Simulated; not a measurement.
## The perfect Al wire along [110], 9 atoms a period

The cell holds 9 atoms: 9 Al. Its edges and angles: a = 14.880 Å, b = 12.513 Å, c = 2.681 Å, α = 90.0°, β = 90.0°, γ = 90.0°. Vacuum lies along a and b. The structure's axis is c.

```
method                                                      : DFT PBE, plane waves, PAW; relaxation of a wire's period; PAW set soft_1 (and 1 further level or step)
program                                                     : unnamed code
settings of one run                                         : cutoff 420 eV, 1×1×29 k-mesh, Fermi-Dirac occupations, smearing width 0.05 eV, PAW set soft 1
cost                                                        : 2 runs, 34 s in all on 4 threads of Arm Neoverse V1, shared host (the runs of this entry)
notes                                                       : Values taken over the cell’s volume include its vacuum.
cell length, PBE                                            : 2.681 Å
ballistic conductance by band crossings, a lower bound, PBE : 6 G₀
```

Under PBE the cell's length is 2.68 Å, and the bands cross the Fermi level 6 times between Γ and Z, which gives a perfect wire at least 6 G₀ (opposite crossings within one step of the path cancel in such a count).

[Logs are printed without paths, hosts, clocks, repeated set-up lines and the standing remarks that a program may print on its own settings, such as how far it seeks lower states.]

[Hosts, paths, dates, database ids (printed as entryN), source tags and the programs' standing remarks are cut or masked in the printed files.]
